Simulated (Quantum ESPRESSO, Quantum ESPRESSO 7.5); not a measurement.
# 1T-SnSSe, 1 layer: a series in the field along the normal

Aim: how the results for 1T-SnSSe, 1 layer change with the field along the normal.

Calculated with Quantum ESPRESSO 7.5; plane-wave DFT, PBE, GBRV ultrasoft pseudopotentials (geometry by pw.x at PBE-D3(BJ), GBRV ultrasoft).

## (1) The structure

The cell holds 3 atoms: 1 Se, 1 Sn and 1 S. Cell: a = 3.785 Å, b = 3.785 Å, c = 19.048 Å, α = 90.0°, β = 90.0°, γ = 120.0°. It derives from SnSSe. Vacuum lies along c.

Structure file:

```cif
data_structure
_symmetry_space_group_name_H-M 'P 1'
_symmetry_Int_Tables_number 1
_cell_length_a 3.7850
_cell_length_b 3.7850
_cell_length_c 19.0479
_cell_angle_alpha 90.000
_cell_angle_beta 90.000
_cell_angle_gamma 120.000
_cell_volume 236.32
loop_
_atom_site_label
_atom_site_type_symbol
_atom_site_fract_x
_atom_site_fract_y
_atom_site_fract_z
_atom_site_occupancy
Se1 Se 0.66667 0.33333 0.44624 1
Sn2 Sn 0.00000 0.00000 0.50680 1
S3 S 0.33333 0.66667 0.55376 1
```

Set-up: Cell and atoms are relaxed without a field with a D3(BJ) correction and then held. Sawtooth field with dipole correction, 17 Å of vacuum in the starting cell, Fermi-Dirac smearing of 0.002 Ry; bands along a path at each field.

Members -0.05, 0.1, -0.1, 0.2, -0.2, 0.3 and -0.3 took the same steps and show in the table alone.

This sheet is a model structure: its symmetry is held, and its stability is not tested here.

## (2) Variable-cell relaxation of the reference

What the set-up leaves free in this member is relaxed.

Contents of ref.relax.in:

```
&control
  prefix = 'ref.relax'
  outdir = './out'
  pseudo_dir = './pseudo'
  nstep = 80
  forc_conv_thr = 0.0004
  calculation = 'vc-relax'
  etot_conv_thr = 1e-06
/
&system
  ibrav = 0
  nat = 3
  ntyp = 3
  ecutwfc = 50
  ecutrho = 250
  vdw_corr = 'grimme-d3'
  dftd3_version = 4
  occupations = 'smearing'
  smearing = 'fd'
  degauss = 0.004
/
&electrons
  conv_thr = 1e-09
  mixing_beta = 0.4
  electron_maxstep = 120
  mixing_mode = 'plain'
/
&ions
/
&cell
  cell_dofree = '2Dxy'
  press_conv_thr = 0.3
/
ATOMIC_SPECIES
  Se  78.9710  se_pbe_v1.uspp.F.UPF
  Sn  118.7100  sn_pbe_v1.4.uspp.F.UPF
  S   32.0600  s_pbe_v1.4.uspp.F.UPF
CELL_PARAMETERS angstrom
  3.78500000000000 0.00000000000000 0.00000000000000
  -1.89250000000000 3.27790615332410 0.00000000000000
  0.00000000000000 0.00000000000000 19.04787102000359
ATOMIC_POSITIONS crystal
  Se  0.666666666700 0.333333333300 0.446244096838
  Sn  0.000000000000 0.000000000000 0.506799096805
  S   0.333333333300 0.666666666700 0.553755903162
K_POINTS automatic
  12 12 1 0 0 0
```

The run is started by

```console
$ OMP_NUM_THREADS=1 mpirun -n 4 pw.x -nk 4 -in ref.relax.in > ref.relax.out
```

The program printed:

```text
Program PWSCF v.7.5 starts
[citation notice left out]

     Parallel version (MPI & OpenMP), running on       4 processor cores
     Number of MPI processes:                 4
     Threads/MPI process:                     1

     MPI processes distributed on     1 nodes
[...]
Current dimensions of program PWSCF are:
     Max number of different atomic species (ntypx) = 10
     Max number of k-points (npk) =  40000
     Max angular momentum in pseudopotentials (lmaxx) =  4
     Message from routine setup:
     using ibrav=0 with symmetry is DISCOURAGED, use correct ibrav instead

     K-points division:     npool     =       4
     Subspace diagonalization in iterative solution of the eigenvalue problem:
     a serial algorithm will be used

     G-vector sticks info
     --------------------
     sticks:   dense  smooth     PW     G-vecs:    dense   smooth      PW
     Sum         871     703    199               106159    76177   11997

     Using Slab Decomposition

     bravais-lattice index     =            0
     lattice parameter (alat)  =       7.1526  a.u.
     unit-cell volume          =    1594.7971 (a.u.)^3
     number of atoms/cell      =            3
     number of atomic types    =            3
     number of electrons       =        26.00
     number of Kohn-Sham states=           17
     kinetic-energy cutoff     =      50.0000  Ry
     charge density cutoff     =     250.0000  Ry
     scf convergence threshold =      1.0E-09
     mixing beta               =       0.4000
     number of iterations used =            8  plain     mixing
     energy convergence thresh.=      1.0E-06
     force convergence thresh. =      4.0E-04
     press convergence thresh. =      3.0E-01
     Exchange-correlation=  SLA  PW   PBX  PBC
                           (   1   4   3   4   0   0   0)
     nstep                     =           80

     celldm(1)=   7.152613  celldm(2)=   0.000000  celldm(3)=   0.000000
     celldm(4)=   0.000000  celldm(5)=   0.000000  celldm(6)=   0.000000

     crystal axes: (cart. coord. in units of alat)
               a(1) = (   1.000000   0.000000   0.000000 )
               a(2) = (  -0.500000   0.866025   0.000000 )
               a(3) = (   0.000000   0.000000   5.032463 )

     reciprocal axes: (cart. coord. in units 2 pi/alat)
               b(1) = (  1.000000  0.577350 -0.000000 )
               b(2) = (  0.000000  1.154701  0.000000 )
               b(3) = (  0.000000 -0.000000  0.198710 )

     PseudoPot. # 1 for Se read from file:
     ./pseudo/se_pbe_v1.uspp.F.UPF
     Pseudo is Ultrasoft + core correction, Zval =  6.0
     Generated by new atomic code, or converted to UPF format
     Using radial grid of  877 points,  6 beta functions with:
                l(1) =   0
                l(2) =   0
                l(3) =   1
                l(4) =   1
                l(5) =   2
                l(6) =   2
     Q(r) pseudized with  8 coefficients,  rinner =    1.300   1.300   1.300
                                                       1.300   1.300

     PseudoPot. # 2 for Sn read from file:
     ./pseudo/sn_pbe_v1.4.uspp.F.UPF
     Pseudo is Ultrasoft + core correction, Zval = 14.0
     Generated by new atomic code, or converted to UPF format
     Using radial grid of  891 points,  6 beta functions with:
                l(1) =   0
                l(2) =   0
                l(3) =   1
                l(4) =   1
                l(5) =   2
                l(6) =   2
     Q(r) pseudized with  8 coefficients,  rinner =    1.350   1.350   1.350
                                                       1.350   1.350

     PseudoPot. # 3 for S  read from file:
     ./pseudo/s_pbe_v1.4.uspp.F.UPF
     Pseudo is Ultrasoft + core correction, Zval =  6.0
     Generated by new atomic code, or converted to UPF format
     Using radial grid of  907 points,  6 beta functions with:
                l(1) =   0
                l(2) =   0
                l(3) =   1
                l(4) =   1
                l(5) =   2
                l(6) =   2
     Q(r) pseudized with  8 coefficients,  rinner =    1.300   1.300   1.300
                                                       1.300   1.300

     atomic species   valence    mass     pseudopotential
     Se                6.00    78.97100     Se( 1.00)
     Sn               14.00   118.71000     Sn( 1.00)
     S                 6.00    32.06000     S ( 1.00)

      6 Sym. Ops. (no inversion) found

   Cartesian axes

     site n.     atom                  positions (alat units)
         1        Se     tau(   1) = (   0.5000000   0.2886751   2.2457067  )
         2        Sn     tau(   2) = (   0.0000000   0.0000000   2.5504475  )
         3        S      tau(   3) = (  -0.0000000   0.5773503   2.7867559  )

     --------------------------------------------
     DFT-D3 Dispersion Correction (3-body terms):
     --------------------------------------------
       Reference C6 values for interpolation:

         atom   Coordination number   C6
         S          0.000           268.01
         S          0.995           261.99
         S          1.990           251.62
         Se         0.000           427.35
         Se         0.990           427.57
         Se         1.981           421.05
         Sn         0.000          1255.14
         Sn         0.951          1084.09
         Sn         1.950          1010.83
         Sn         2.926           818.29
         Sn         3.912           672.20

       Values used:

         atom   Coordination number  R0_AB[au]  C6      C8
         Se         4.025            3.332    421.05  29958.36
         Sn         6.840            3.957    672.20  84369.06
         S          3.932            3.128    251.62  12327.25

         Molecular C6 ( Ry / a.u.^6 ) =      3878.57

     number of k points=    19  Fermi-Dirac smearing, width (Ry)=  0.0040
                       cart. coord. in units 2pi/alat
        k(    1) = (   0.0000000   0.0000000   0.0000000), wk =   0.0138889
        k(    2) = (   0.0000000   0.0962250   0.0000000), wk =   0.0833333
        k(    3) = (   0.0000000   0.1924501   0.0000000), wk =   0.0833333
        k(    4) = (   0.0000000   0.2886751   0.0000000), wk =   0.0833333
        k(    5) = (   0.0000000   0.3849002   0.0000000), wk =   0.0833333
        k(    6) = (   0.0000000   0.4811252   0.0000000), wk =   0.0833333
        k(    7) = (   0.0000000  -0.5773503   0.0000000), wk =   0.0416667
        k(    8) = (   0.0833333   0.1443376   0.0000000), wk =   0.0833333
        k(    9) = (   0.0833333   0.2405626   0.0000000), wk =   0.1666667
[...]
c_bands:  1 eigenvalues not converged
     ethr =  1.00E-06,  avg # of iterations = 17.9

     negative rho (up, down):  4.115E-04 0.000E+00

     total cpu time spent up to now is       63.7 secs

     total energy              =    -227.02403512 Ry
     estimated scf accuracy    <       0.00244936 Ry

[...]
iteration # 10     ecut=    50.00 Ry     beta= 0.40
[...]
negative rho (up, down):  3.826E-04 0.000E+00

[...]
End of self-consistent calculation

[...]
the Fermi energy is    -1.9545 ev

!    total energy              =    -227.02451830 Ry
     estimated scf accuracy    <          4.2E-11 Ry
     smearing contrib. (-TS)   =      -0.00000013 Ry
     internal energy E=F+TS    =    -227.02451818 Ry

     The total energy is F=E-TS. E is the sum of the following terms:
     one-electron contribution =    -783.73171975 Ry
     hartree contribution      =     398.14438005 Ry
     xc contribution           =     -81.34884963 Ry
     ewald contribution        =     239.96356466 Ry
     DFT-D3 Dispersion         =      -0.05189351 Ry

     convergence has been achieved in  10 iterations

     negative rho (up, down):  3.826E-04 0.000E+00

     Forces acting on atoms (cartesian axes, Ry/au):

     atom    1 type  1   force =     0.00000000    0.00000000   -0.07733322
     atom    2 type  2   force =    -0.00000000    0.00000000   -0.01386912
     atom    3 type  3   force =     0.00000000   -0.00000000    0.09120233

     Total force =     0.120377     Total SCF correction =     0.000016

     Computing stress (Cartesian axis) and pressure

     negative rho (up, down):  3.826E-04 0.000E+00
          total   stress  (Ry/bohr**3)                   (kbar)     P=       19.53
   0.00009143   0.00000000   0.00000000           13.45        0.00        0.00
  -0.00000000   0.00009143  -0.00000000           -0.00       13.45       -0.00
   0.00000000   0.00000000   0.00021537            0.00        0.00       31.68

     Energy error            =      5.5E-02 Ry
     Gradient error          =      9.1E-02 Ry/Bohr
     Cell gradient error     =      1.3E+01 kbar

     number of scf cycles    =   3
     number of bfgs steps    =   2

     enthalpy           old  =    -226.9691244393 Ry
     enthalpy           new  =    -227.0245183040 Ry

     CASE: enthalpy          _new < enthalpy          _old

     new trust radius        =       0.3198894881 bohr
     new conv_thr            =       0.0000000010 Ry

     new unit-cell volume =   1727.15237 a.u.^3 (   255.93758 Ang^3 )
     density =      1.49057 g/cm^3

CELL_PARAMETERS (angstrom)
   3.938932051   0.000000000   0.000000000
  -1.969466026   3.411215220   0.000000000
   0.000000000   0.000000000  19.047871020

ATOMIC_POSITIONS (crystal)
Se               0.6666666667        0.3333333333        0.4271449875
Sn               0.0000000000        0.0000000000        0.5053155630
S                0.3333333333        0.6666666667        0.5743385463

[...]
NEW-OLD atomic charge density approx. for the potential
     New effective cutoffs (rho, wfc):  249.66   49.89

     negative rho (up, down):  5.185E-04 0.000E+00

     total cpu time spent up to now is       85.2 secs

     per-process dynamical memory:   100.2 Mb

[...]
!    total energy              =    -227.05667047 Ry
[...]
Total force =     0.033214     Total SCF correction =     0.000065
[...]
number of bfgs steps    =   3
[...]
new trust radius        =       0.0907284973 bohr
[...]
!    total energy              =    -227.05956154 Ry
[...]
Total force =     0.012757     Total SCF correction =     0.000034
[...]
number of bfgs steps    =   4
[...]
new trust radius        =       0.0742631032 bohr
[...]
!    total energy              =    -227.06202091 Ry
[...]
Total force =     0.002776     Total SCF correction =     0.000044
[...]
number of bfgs steps    =   5
[...]
new trust radius        =       0.0816894136 bohr
[...]
!    total energy              =    -227.06547761 Ry
[...]
Total force =     0.014209     Total SCF correction =     0.000025
[...]
number of bfgs steps    =   6
[...]
new trust radius        =       0.1225341203 bohr
[...]
!    total energy              =    -227.06943407 Ry
[...]
Total force =     0.021325     Total SCF correction =     0.000019
[...]
number of bfgs steps    =   7
[...]
new trust radius        =       0.1838011805 bohr
[...]
!    total energy              =    -227.07307983 Ry
[...]
Total force =     0.017897     Total SCF correction =     0.000035
[...]
number of bfgs steps    =   8
[...]
new trust radius        =       0.0347418631 bohr
[...]
!    total energy              =    -227.07382997 Ry
[...]
Total force =     0.005814     Total SCF correction =     0.000014
[...]
number of bfgs steps    =   9
[...]
new trust radius        =       0.0219949013 bohr
[...]
Self-consistent Calculation

     iteration #  1     ecut=    50.00 Ry     beta= 0.40
     Davidson diagonalization with overlap
     ethr =  1.00E-06,  avg # of iterations =  6.1

     Threshold (ethr) on eigenvalues was too large:
     Diagonalizing with lowered threshold

     Davidson diagonalization with overlap
     ethr =  7.84E-08,  avg # of iterations =  2.8

     negative rho (up, down):  2.577E-04 0.000E+00

     total cpu time spent up to now is      253.8 secs

     total energy              =    -227.07391333 Ry
     estimated scf accuracy    <       0.00001993 Ry

[...]
iteration #  8     ecut=    50.00 Ry     beta= 0.40
[...]
negative rho (up, down):  2.590E-04 0.000E+00

[...]
End of self-consistent calculation

          k = 0.0000 0.0000 0.0000 (  9417 PWs)   bands (ev):

   -23.2798 -23.2798 -23.2382 -23.2214 -23.2214 -15.7818 -14.2656  -7.6241
    -3.3591  -2.9817  -2.9817  -2.0153  -2.0153  -0.2743   1.3244   2.8154
     2.8154

          k =-0.0000 0.0978 0.0000 (  9440 PWs)   bands (ev):

   -23.2831 -23.2765 -23.2359 -23.2238 -23.2214 -15.7093 -14.2126  -7.6349
    -3.4881  -3.3169  -3.1328  -2.4839  -2.0343   0.0636   1.7578   2.6356
     2.9815

          k =-0.0000 0.1956 0.0000 (  9486 PWs)   bands (ev):

   -23.2926 -23.2674 -23.2326 -23.2269 -23.2209 -15.4960 -14.0655  -7.7104
    -4.4609  -3.4849  -3.3866  -3.1637  -2.1128   0.3206   2.0378   3.0787
     3.3672

          k =-0.0000 0.2934 0.0000 (  9494 PWs)   bands (ev):

   -23.3073 -23.2572 -23.2398 -23.2179 -23.2168 -15.1585 -13.8625  -7.9703
    -5.3746  -4.0774  -3.8806  -3.0674  -2.2419  -0.0533   2.2263   3.5683
     3.7242

          k =-0.0000 0.3911 0.0000 (  9532 PWs)   bands (ev):

   -23.3232 -23.2510 -23.2471 -23.2107 -23.2060 -14.7346 -13.6738  -8.4573
    -6.0530  -4.4636  -4.2173  -2.9628  -2.3755  -0.5976   2.2821   3.4892
     3.8944

          k =-0.0000 0.4889 0.0000 (  9542 PWs)   bands (ev):

   -23.3351 -23.2520 -23.2492 -23.2029 -23.1978 -14.3075 -13.5918  -8.9435
    -6.5058  -4.5312  -4.4380  -2.9311  -2.4720  -0.9961   2.2109   3.3979
     3.9267

[...]
the Fermi energy is    -1.5547 ev

!    total energy              =    -227.07391515 Ry
     estimated scf accuracy    <          3.3E-11 Ry
     smearing contrib. (-TS)   =      -0.00000168
[key lines of the parts left out:]
convergence has been achieved in   8 iterations
```

The job ended after 5.5 min (4 MPI ranks of Intel Xeon Platinum 8488C (Sapphire Rapids), shared host; peak memory 0.86 GiB; 22 min of CPU time).

Step by step:

```tsv
step	energy less that of the first step (eV)	largest force (eV/Å)	volume (Å³)
1	0.0000	5.1913	236.32
2	-1.2393	3.6654	243.91
3	-1.9930	2.3449	250.02
4	-2.4304	0.6466	255.94
5	-2.4698	0.2339	255.80
6	-2.5032	0.0516	253.57
7	-2.5503	0.2910	248.58
8	-2.6041	0.4244	241.20
9	-2.6537	0.3363	230.34
10	-2.6639	0.1158	228.31
11	-2.6651	0.0197	228.85
12	-2.6651	0.0087	228.90
13	-2.6529	0.0087	228.90
```

```tsv
cell as run	before	after	change
a (Å)	3.785	3.725	-1.6 %
b (Å)	3.785	3.725	-1.6 %
```

The atoms that moved most (Å, along periodic axes as changes of fractional coordinates times the final cell, across vacuum about the mean position):

```tsv
atom	dx	dy	dz	length
S3	0.000	0.000	0.542	0.542
Se1	0.000	0.000	-0.508	0.508
Sn2	0.000	0.000	-0.034	0.034
```

Final coordinates:

```cif
data_structure
_symmetry_space_group_name_H-M 'P 1'
_symmetry_Int_Tables_number 1
_cell_length_a 3.7251
_cell_length_b 3.7251
_cell_length_c 19.0479
_cell_angle_alpha 90.000
_cell_angle_beta 90.000
_cell_angle_gamma 120.000
_cell_volume 228.90
loop_
_atom_site_label
_atom_site_type_symbol
_atom_site_fract_x
_atom_site_fract_y
_atom_site_fract_z
_atom_site_occupancy
Se1 Se 0.66667 0.33333 0.41958 1
Sn2 Sn 0.00000 0.00000 0.50503 1
S3 S 0.33333 0.66667 0.58219 1
```

 The last row is no step: it is a fresh SCF in the final cell with a new plane-wave basis, +12 meV from the row before, a sign that the cell is biased by the basis (Pulay stress).

Numbers from this step:

| Item | Value |
| --- | --- |
| free energy | -3089.4858 eV |
| Fermi energy | -1.557 eV |

[end of part 1 of 4]

[Logs are printed without paths, hosts, clocks, repeated set-up lines and the standing remarks that a program may print on its own settings, such as how far it seeks lower states.]

[Hosts, paths, dates, database ids (printed as entryN), source tags and the programs' standing remarks are cut or masked in the printed files.]

[Maps of the electrostatic potential energy from the unnamed code leave out the sawtooth potential of an applied field or a dipole correction, so their vacuum need not be flat; planar profiles and work functions include it.]
